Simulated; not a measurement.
# Sc on Au(100): change of the work function, part 2 of 5

How does Sc on the hollow site change the work function of Au(100) as the layer fills?

Plane-wave DFT, PBE, built-in PAW.

So far, work function, upper face (eV): step 2 (the clean slab) 5.09.

### 3. The covered slab, k-mesh 4×4×1, coverage 0.111 ML

System of this step: Sc/Au(100). The cell holds 37 atoms: 36 Au and 1 Sc. Its edges and angles: a = 8.655 Å, b = 8.655 Å, c = 26.795 Å, α = 90.0°, β = 90.0°, γ = 90.0°. Vacuum lies along c.

The clean slab as it ended is repeated in the plane and the adsorbate is set on one face; the cell's size fixes the coverage, and the k-mesh shrinks with it to keep the sampling density about even. Adsorbate and upper layers relax, since the dipole depends on the height.

Input file input.yaml:

```yaml
crystal:
  lattice:
    - [8.6549870016, 0.0, 0.0]
    - [0.0, 8.6549870016, 0.0]
    - [0.0, 0.0, 26.7949634912]
  atoms:
    - { symbol: Au, position: [0.1666666667, 0.1666666667, 0.335884018] }
    - { symbol: Au, position: [0.0, 0.0, 0.4120177287] }
    - { symbol: Au, position: [0.1666666667, 0.1666666667, 0.4922181312] }
    - { symbol: Au, position: [0.0, 0.0, 0.5714757707] }
    - { symbol: Au, position: [0.1666666667, 0.5, 0.335884018] }
    - { symbol: Au, position: [0.0, 0.3333333333, 0.4120177287] }
    - { symbol: Au, position: [0.1666666667, 0.5, 0.4922181312] }
    - { symbol: Au, position: [0.0, 0.3333333333, 0.5714757707] }
    - { symbol: Au, position: [0.1666666667, 0.8333333333, 0.335884018] }
    - { symbol: Au, position: [0.0, 0.6666666667, 0.4120177287] }
    - { symbol: Au, position: [0.1666666667, 0.8333333333, 0.4922181312] }
    - { symbol: Au, position: [0.0, 0.6666666667, 0.5714757707] }
    - { symbol: Au, position: [0.5, 0.1666666667, 0.335884018] }
    - { symbol: Au, position: [0.3333333333, 0.0, 0.4120177287] }
    - { symbol: Au, position: [0.5, 0.1666666667, 0.4922181312] }
    - { symbol: Au, position: [0.3333333333, 0.0, 0.5714757707] }
    - { symbol: Au, position: [0.5, 0.5, 0.335884018] }
    - { symbol: Au, position: [0.3333333333, 0.3333333333, 0.4120177287] }
    - { symbol: Au, position: [0.5, 0.5, 0.4922181312] }
    - { symbol: Au, position: [0.3333333333, 0.3333333333, 0.5714757707] }
    - { symbol: Au, position: [0.5, 0.8333333333, 0.335884018] }
    - { symbol: Au, position: [0.3333333333, 0.6666666667, 0.4120177287] }
    - { symbol: Au, position: [0.5, 0.8333333333, 0.4922181312] }
    - { symbol: Au, position: [0.3333333333, 0.6666666667, 0.5714757707] }
    - { symbol: Au, position: [0.8333333333, 0.1666666667, 0.335884018] }
    - { symbol: Au, position: [0.6666666667, 0.0, 0.4120177287] }
    - { symbol: Au, position: [0.8333333333, 0.1666666667, 0.4922181312] }
    - { symbol: Au, position: [0.6666666667, 0.0, 0.5714757707] }
    - { symbol: Au, position: [0.8333333333, 0.5, 0.335884018] }
    - { symbol: Au, position: [0.6666666667, 0.3333333333, 0.4120177287] }
    - { symbol: Au, position: [0.8333333333, 0.5, 0.4922181312] }
    - { symbol: Au, position: [0.6666666667, 0.3333333333, 0.5714757707] }
    - { symbol: Au, position: [0.8333333333, 0.8333333333, 0.335884018] }
    - { symbol: Au, position: [0.6666666667, 0.6666666667, 0.4120177287] }
    - { symbol: Au, position: [0.8333333333, 0.8333333333, 0.4922181312] }
    - { symbol: Au, position: [0.6666666667, 0.6666666667, 0.5714757707] }
    - { symbol: Sc, position: [0.1666666667, 0.1666666667, 0.664115982] }
kpoints:
  mp_grid: { grid: [4, 4, 1] }
hamiltonian:
  xc: pbe
scf:
  occupations: { method: fermi_dirac, width: 0.1 }
  convergence: { dr2_threshold: 1.0e-08 }
efield:
  axis: 3
  dipole_correction: true
  ramp_position: 0.97
  ramp_width: 0.06
relax:
  f_tol: 0.02
  max_steps: 60
  constraints:
    - { sites: [0, 1, 4, 5, 8, 9, 12, 13, 16, 17, 20, 21, 24, 25, 28, 29, 32, 33] }
output:
  bader: true
  write_potential: true
  write_density: true
  volumetric_format: npy
```

On the command line:

```
> dft run input.yaml --threads 4 --pin off --max-ram 12288MiB --backend cpu --events-out ev --progress --plain --runs-dir out
```

Numbers of over 12 decimals in the logs are rounded to 6 here.

Output:

```text
[...]
Crystal: 37 atoms, lattice volume = 2007.179 Å³
Basis set: ecut = 420 eV, 39329 PW (Γ), exchange–correlation on 120×120×360 points (8 copies of the dense FFT grid, shifted against one another)
Bands: 417, of which v1, the nominal top of the filled ones, is band 348 counted from 1 (347 counted from 0)
Symmetry: 8 space group operations
[...]
k-points: 6 of 16
[...]
SCF iter   1: F=—  HF=-475502.747286 eV  |F-HF|=—  |Δ(HF+E_count)|=         —  Δρ=4.19e-3  dr2=2.55e0  ethr=1.77e-3  p=0.509 e·Å  D=4.59e-2 V/Å  ΔV_dip=-1.23 eV  dr2_dipole=2.71e-2  V_vac-E_F(+/−)=3.45/4.68 eV  ⟨swp⟩=6.7  Hψ=9892  notcnv=0  defer=158
[...]
SCF iter  12: F=-475502.689117 eV  HF=-475502.689117 eV  |F-HF|=1.72e-8  |Δ(HF+E_count)|=   2.44e-9  Δρ=2.35e-7  dr2=1.55e-9  ethr=1.44e-12  p=0.732 e·Å  D=6.60e-2 V/Å  ΔV_dip=-1.77 eV  dr2_dipole=8.20e-11  V_vac-E_F(+/−)=3.29/5.05 eV  ⟨swp⟩=9.7  Hψ=16088  notcnv=0
SCF 1 converged in 12 iterations: F = -475502.689117 eV  dr2 = 1.55e-9
[...]
relax step   1: F+E_penalty+E_count = -475502.68911713 eV  Δ(F+E_penalty+E_count) = +0.000e0 eV  max|allowed force component| = 2.681e0 eV/Å  Δτ_max = 0.0000 Å  (12 SCF iters, accepted)
[...]
SCF iter  10: F=-475503.359554 eV  HF=-475503.359554 eV  |F-HF|=4.12e-8  |Δ(HF+E_count)|=   6.60e-8  Δρ=3.99e-7  dr2=3.68e-9  ethr=1.44e-12  p=0.757 e·Å  D=6.82e-2 V/Å  ΔV_dip=-1.83 eV  dr2_dipole=3.36e-11  V_vac-E_F(+/−)=3.24/5.06 eV  ⟨swp⟩=9.7  Hψ=16065  notcnv=0
SCF 2 converged in 10 iterations: F = -475503.359554 eV  dr2 = 3.68e-9
relax step   2: F+E_penalty+E_count = -475503.35955427 eV  Δ(F+E_penalty+E_count) = -6.704e-1 eV  max|allowed force component| = 2.614e0 eV/Å  Δτ_max = 0.1950 Å  (10 SCF iters, accepted)
SCF iter   1: F=—  HF=-475503.931687 eV  |F-HF|=—  |Δ(HF+E_count)|=         —  Δρ=2.21e-3  dr2=8.98e-2  ethr=2.24e-4  p=0.757 e·Å  D=6.82e-2 V/Å  ΔV_dip=-1.83 eV  dr2_dipole=1.23e-2  V_vac-E_F(+/−)=3.23/5.06 eV  ⟨swp⟩=4.3  Hψ=5221  notcnv=0  defer=231
[...]
SCF iter  11: F=-475503.916728 eV  HF=-475503.916728 eV  |F-HF|=1.71e-8  |Δ(HF+E_count)|=   4.95e-9  Δρ=1.90e-7  dr2=8.72e-10  ethr=1.44e-12  p=0.764 e·Å  D=6.89e-2 V/Å  ΔV_dip=-1.85 eV  dr2_dipole=1.06e-10  V_vac-E_F(+/−)=3.22/5.07 eV  ⟨swp⟩=9.2  Hψ=15818  notcnv=0
SCF 3 converged in 11 iterations: F = -475503.916728 eV  dr2 = 8.72e-10
relax step   3: F+E_penalty+E_count = -475503.91672821 eV  Δ(F+E_penalty+E_count) = -5.572e-1 eV  max|allowed force component| = 2.030e0 eV/Å  Δτ_max = 0.1932 Å  (11 SCF iters, accepted)
[...]
relax step   4: F+E_penalty+E_count = -475504.26851156 eV  Δ(F+E_penalty+E_count) = -3.518e-1 eV  max|allowed force component| = 8.396e-1 eV/Å  Δτ_max = 0.1984 Å  (11 SCF iters, accepted)
[...]
relax step   5: F+E_penalty+E_count = -475504.38519425 eV  Δ(F+E_penalty+E_count) = -1.167e-1 eV  max|allowed force component| = 4.109e-1 eV/Å  Δτ_max = 0.1706 Å  (11 SCF iters, accepted)
[...]
relax step   6: F+E_penalty+E_count = -475504.39945972 eV  Δ(F+E_penalty+E_count) = -1.427e-2 eV  max|allowed force component| = 1.597e-1 eV/Å  Δτ_max = 0.0850 Å  (9 SCF iters, accepted)
SCF iter   1: F=—  HF=-475504.403870 eV  |F-HF|=—  |Δ(HF+E_count)|=         —  Δρ=3.04e-4  dr2=2.72e-3  ethr=1.60e-6  p=0.637 e·Å  D=5.74e-2 V/Å  ΔV_dip=-1.54 eV  dr2_dipole=2.32e-4  V_vac-E_F(+/−)=3.54/5.07 eV  ⟨swp⟩=3.5  Hψ=5621  notcnv=0  defer=221
[...]
SCF iter   7: F=-475504.402447 eV  HF=-475504.402447 eV  |F-HF|=6.11e-8  |Δ(HF+E_count)|=   1.31e-7  Δρ=5.96e-7  dr2=8.99e-9  ethr=1.44e-12  p=0.639 e·Å  D=5.76e-2 V/Å  ΔV_dip=-1.54 eV  dr2_dipole=2.06e-10  V_vac-E_F(+/−)=3.53/5.07 eV  ⟨swp⟩=8.0  Hψ=17699  notcnv=0
SCF 7 converged in 7 iterations: F = -475504.402447 eV  dr2 = 8.99e-9
relax step   7: F+E_penalty+E_count = -475504.40244702 eV  Δ(F+E_penalty+E_count) = -2.987e-3 eV  max|allowed force component| = 6.825e-3 eV/Å  Δτ_max = 0.0086 Å  (7 SCF iters, accepted)
NSCF: frozen V_eff on 6 k-points
the search or the solves at the SCF's close seem to have found levels that the self-consistency loop had missed (the run counts 3). By its estimate they hold under 1e-12 electrons; where the run keeps them, the occupations were computed again with them
[...]
SCF converged after 7 iterations
Free energy (F): -475504.402447 eV
[...]
Internal energy: -475503.945052 eV  (E = F + TS)
E sigma→0 (E₀):  -475504.173750 eV
Entropy (-TS):   -0.457395 eV (-12.362 meV/atom)
Fermi energy:    3.454907 eV
Dipole field:    D = 0.057629 V/Å  (p = 0.639244 e·Å, saw-weighted, corrected)
Work function:   Φ+ = 3.5296 eV   Φ− = 5.0738 eV
[...]
--- Forces (eV/Å), atoms counted from 1 ---
  atom   1  Au    -0.00000000     0.00000000    -0.31806365
  atom   2  Au     0.00379083     0.00379083     0.36256649
  atom   3  Au     0.00000000     0.00000000     0.00682500
  atom   4  Au     0.00014085     0.00014085    -0.00321538
  atom   5  Au     0.00000000    -0.00297228    -0.31762846
  atom   6  Au     0.00379083    -0.00379083     0.36256649
  atom   7  Au     0.00000000    -0.00006149    -0.00064627
  atom   8  Au     0.00014085    -0.00014085    -0.00321538
  atom   9  Au     0.00000000     0.00297228    -0.31762846
  atom  10  Au     0.01705011     0.00000000     0.33032892
  atom  11  Au     0.00000000     0.00006149    -0.00064627
  atom  12  Au    -0.00108122     0.00000000     0.00087355
  atom  13  Au    -0.00297228     0.00000000    -0.31762846
  atom  14  Au    -0.00379083     0.00379083     0.36256649
  atom  15  Au    -0.00006149     0.00000000    -0.00064627
  atom  16  Au    -0.00014085     0.00014085    -0.00321538
  atom  17  Au     0.00215806     0.00215806    -0.35680478
  atom  18  Au    -0.00379083    -0.00379083     0.36256649
  atom  19  Au     0.00027609     0.00027609     0.00012307
  atom  20  Au    -0.00014085    -0.00014085    -0.00321538
  atom  21  Au     0.00215806    -0.00215806    -0.35680478
  atom  22  Au    -0.01705011     0.00000000     0.33032892
  atom  23  Au     0.00027609    -0.00027609     0.00012307
  atom  24  Au     0.00108122     0.00000000     0.00087355
  atom  25  Au     0.00297228     0.00000000    -0.31762846
  atom  26  Au     0.00000000     0.01705011     0.33032892
  atom  27  Au     0.00006149     0.00000000    -0.00064627
  atom  28  Au     0.00000000    -0.00108122     0.00087355
  atom  29  Au    -0.00215806     0.00215806    -0.35680478
  atom  30  Au     0.00000000    -0.01705011     0.33032892
  atom  31  Au    -0.00027609     0.00027609     0.00012307
  atom  32  Au     0.00000000     0.00108122     0.00087355
  atom  33  Au    -0.00215806    -0.00215806    -0.35680478
  atom  34  Au     0.00000000     0.00000000     0.24721209
  atom  35  Au    -0.00027609    -0.00027609     0.00012307
  atom  36  Au     0.00000000     0.00000000    -0.00243442
  atom  37  Sc     0.00000000     0.00000000     0.00406594
  max |Σ_I F_I| component: 6.48e-6 eV/Å
--- Band table (eV; the first three rows and the last of 6) ---
  k-point 0: bands = [... 344 lower, 2.5878, 2.5878, 2.7996, 2.8135, 2.9506, 3.1039, 3.1039, 3.2864, ... 65 higher]
  k-point 1: bands = [... 344 lower, 2.6617, 2.7724, 2.9671, 2.9856, 3.0722, 3.5458, 3.6405, 3.9330, ... 65 higher]
  k-point 2: bands = [... 344 lower, 3.2423, 3.2951, 3.2970, 3.3727, 3.4491, 3.6102, 3.6460, 3.6882, ... 65 higher]
  k-point 5: bands = [... 344 lower, 3.7901, 3.8318, 3.8508, 3.8508, 3.8592, 3.9041, 4.1113, 4.1113, ... 65 higher]
--- Relaxed structure (7 steps of the walk, 7 accepted, 0 SCFs on fresh bases) ---
  F+E_penalty+E_count = -475504.40244702 eV   max|allowed force component| = 6.825e-3 eV/Å
  atoms:
    - { symbol: Au, position: [0.166667, 0.166667, 0.335884] }
    - { symbol: Au, position: [1.6666659794015238e-11, 1.6666659794015238e-11, 0.412018] }
    - { symbol: Au, position: [0.166667, 0.166667, 0.493096] }
    - { symbol: Au, position: [-0.00817852, -0.00817852, 0.575578] }
    - { symbol: Au, position: [0.166667, 0.500000, 0.335884] }
    - { symbol: Au, position: [1.6666659794015238e-11, 0.333333, 0.412018] }
    - { symbol: Au, position: [0.166667, 0.498414, 0.492360] }
    - { symbol: Au, position: [-0.00817852, 0.341512, 0.575578] }
    - { symbol: Au, position: [0.166667, 0.833333, 0.335884] }
    - { symbol: Au, position: [1.6666659794015238e-11, 0.666667, 0.412018] }
    - { symbol: Au, position: [0.166667, 0.834919, 0.492360] }
    - { symbol: Au, position: [-0.000365641, 0.666667, 0.572055] }
    - { symbol: Au, position: [0.500000, 0.166667, 0.335884] }
    - { symbol: Au, position: [0.333333, 1.6666659794015238e-11, 0.412018] }
    - { symbol: Au, position: [0.498414, 0.166667, 0.492360] }
    - { symbol: Au, position: [0.341512, -0.00817852, 0.575578] }
    - { symbol: Au, position: [0.500000, 0.500000, 0.335884] }
    - { symbol: Au, position: [0.333333, 0.333333, 0.412018] }
    - { symbol: Au, position: [0.499842, 0.499842, 0.491813] }
    - { symbol: Au, position: [0.341512, 0.341512, 0.575578] }
    - { symbol: Au, position: [0.500000, 0.833333, 0.335884] }
    - { symbol: Au, position: [0.333333, 0.666667, 0.412018] }
    - { symbol: Au, position: [0.499842, 0.833491, 0.491813] }
    - { symbol: Au, position: [0.333699, 0.666667, 0.572055] }
    - { symbol: Au, position: [0.833333, 0.166667, 0.335884] }
    - { symbol: Au, position: [0.666667, 1.6666659794015238e-11, 0.412018] }
    - { symbol: Au, position: [0.834919, 0.166667, 0.492360] }
    - { symbol: Au, position: [0.666667, -0.000365641, 0.572055] }
    - { symbol: Au, position: [0.833333, 0.500000, 0.335884] }
    - { symbol: Au, position: [0.666667, 0.333333, 0.412018] }
    - { symbol: Au, position: [0.833491, 0.499842, 0.491813] }
    - { symbol: Au, position: [0.666667, 0.333699, 0.572055] }
    - { symbol: Au, position: [0.833333, 0.833333, 0.335884] }
    - { symbol: Au, position: [0.666667, 0.666667, 0.412018] }
    - { symbol: Au, position: [0.833491, 0.833491, 0.491813] }
    - { symbol: Au, position: [0.666667, 0.666667, 0.571282] }
    - { symbol: Sc, position: [0.166667, 0.166667, 0.633003] }
--- Bader charges: 37 sites ---
  site symbol  charge [e]  shift [e]
     0     Au     -0.0377     0.0000
     1     Au      0.0402     0.0000
     2     Au      0.0027     0.0000
     3     Au     -0.3323     0.0001
     4     Au     -0.0365     0.0000
     5     Au      0.0402     0.0000
     6     Au      0.0137     0.0000
     7     Au     -0.3324     0.0001
     8     Au     -0.0365     0.0000
     9     Au      0.0409     0.0000
    10     Au      0.0137     0.0000
    11     Au     -0.0642     0.0000
    12     Au     -0.0365     0.0000
    13     Au      0.0402     0.0000
    14     Au      0.0137     0.0000
    15     Au     -0.3323     0.0001
    16     Au     -0.0343     0.0000
    17     Au      0.0402     0.0000
    18     Au      0.0124     0.0000
    19     Au     -0.3323     0.0001
    20     Au     -0.0343     0.0000
    21     Au      0.0409     0.0000
    22     Au      0.0124     0.0000
    23     Au     -0.0642     0.0000
    24     Au     -0.0365     0.0000
    25     Au      0.0409     0.0000
    26     Au      0.0137     0.0000
    27     Au     -0.0642     0.0000
    28     Au     -0.0343     0.0000
    29     Au      0.0409     0.0000
    30     Au      0.0124     0.0000
    31     Au     -0.0642     0.0000
    32     Au     -0.0343     0.0000
    33     Au      0.0342     0.0000
    34     Au      0.0124     0.0000
    35     Au     -0.0456     0.0000
    36     Sc      1.4873     0.0003
  estimated error of the sums over rays = 4.1e-4 e
```

Wall time 28 min (4 threads of Arm Neoverse V1, shared host); peak memory 8.8 GiB.

Step by step:

```
step  energy less that of the first step (eV)  largest force component (eV/Å)
   1                                   0.0000                          2.6806
   2                                  -0.6704                          2.6136
   3                                  -1.2276                          2.0296
   4                                  -1.5794                          0.8396
   5                                  -1.6961                          0.4109
   6                                  -1.7103                          0.1597
   7                                  -1.7133                          0.0068
```

Forces are held to the 8 operations that the run works with; a distortion that breaks them can't arise in this run.

The atoms that moved most (Å):

```csv
atom,dx,dy,dz,length
Sc37,0.000,0.000,-0.834,0.834
Au4,-0.071,-0.071,0.110,0.149
Au8,-0.071,0.071,0.110,0.149
Au16,0.071,-0.071,0.110,0.149
Au20,0.071,0.071,0.110,0.149
Au3,0.000,0.000,0.024,0.024
Au12,-0.003,0.000,0.016,0.016
Au28,0.000,-0.003,0.016,0.016
```

Final coordinates:

```xyz
37
Lattice="8.6550 0.0000 0.0000 0.0000 8.6550 0.0000 0.0000 0.0000 26.7950" Properties=species:S:1:pos:R:3
Au    1.4425    1.4425    9.0000
Au    0.0000    0.0000   11.0400
Au    1.4425    1.4425   13.2125
Au   -0.0708   -0.0708   15.4226
Au    1.4425    4.3275    9.0000
Au    0.0000    2.8850   11.0400
Au    1.4425    4.3138   13.1928
Au   -0.0708    2.9558   15.4226
Au    1.4425    7.2125    9.0000
Au    0.0000    5.7700   11.0400
Au    1.4425    7.2262   13.1928
Au   -0.0032    5.7700   15.3282
Au    4.3275    1.4425    9.0000
Au    2.8850    0.0000   11.0400
Au    4.3138    1.4425   13.1928
Au    2.9558   -0.0708   15.4226
Au    4.3275    4.3275    9.0000
Au    2.8850    2.8850   11.0400
Au    4.3261    4.3261   13.1781
Au    2.9558    2.9558   15.4226
Au    4.3275    7.2125    9.0000
Au    2.8850    5.7700   11.0400
Au    4.3261    7.2139   13.1781
Au    2.8882    5.7700   15.3282
Au    7.2125    1.4425    9.0000
Au    5.7700    0.0000   11.0400
Au    7.2262    1.4425   13.1928
Au    5.7700   -0.0032   15.3282
Au    7.2125    4.3275    9.0000
Au    5.7700    2.8850   11.0400
Au    7.2139    4.3261   13.1781
Au    5.7700    2.8882   15.3282
Au    7.2125    7.2125    9.0000
Au    5.7700    5.7700   11.0400
Au    7.2139    7.2139   13.1781
Au    5.7700    5.7700   15.3075
Sc    1.4425    1.4425   16.9613
```

Numbers from this step:

```
energy at zero smearing        : -475504.1737 eV
work function, upper face      : 3.530 eV
work function, lower face      : 5.074 eV
dipole along the normal        : 0.6392 e·Å
step between the vacuum levels : -1.544 eV
```

Running mean over 2.04 Å of the planar mean; the ramp of the sawtooth is left out. Electron's electrostatic potential energy less the Fermi level against z:

```csv
z (Å),electron's electrostatic potential energy less the Fermi level (eV)
4,5.07
5,5.07
6,5.03
7,4.42
8,-1.97
9,-7.95
10,-8.51
11,-8.54
12,-7.69
13,-8.30
14,-7.45
15,-7.89
16,-6.01
17,1.24
18,3.05
19,3.47
20,3.52
21,3.53
22,3.53
23,3.53
```

The relaxation took 7 steps and lowered the energy by 1.7 eV; the largest force on the free atoms ends at 0.0068 eV/Å.

The covered face has 3.53 eV, -1.56 eV against the clean one; the bare back face has moved by +0.03 eV, a measure of how thin the slab is.

(Part 2 of 5 ends here.)

[Logs are printed without paths, hosts, clocks, repeated set-up lines and the standing remarks that a program may print on its own settings, such as how far it seeks lower states.]

[Hosts, paths, dates, database ids (printed as entryN), source tags and the programs' standing remarks are cut or masked in the printed files.]

[Maps of the electrostatic potential energy from the program leave out the sawtooth potential of an applied field or a dipole correction, so their vacuum need not be flat; planar profiles and work functions include it.]
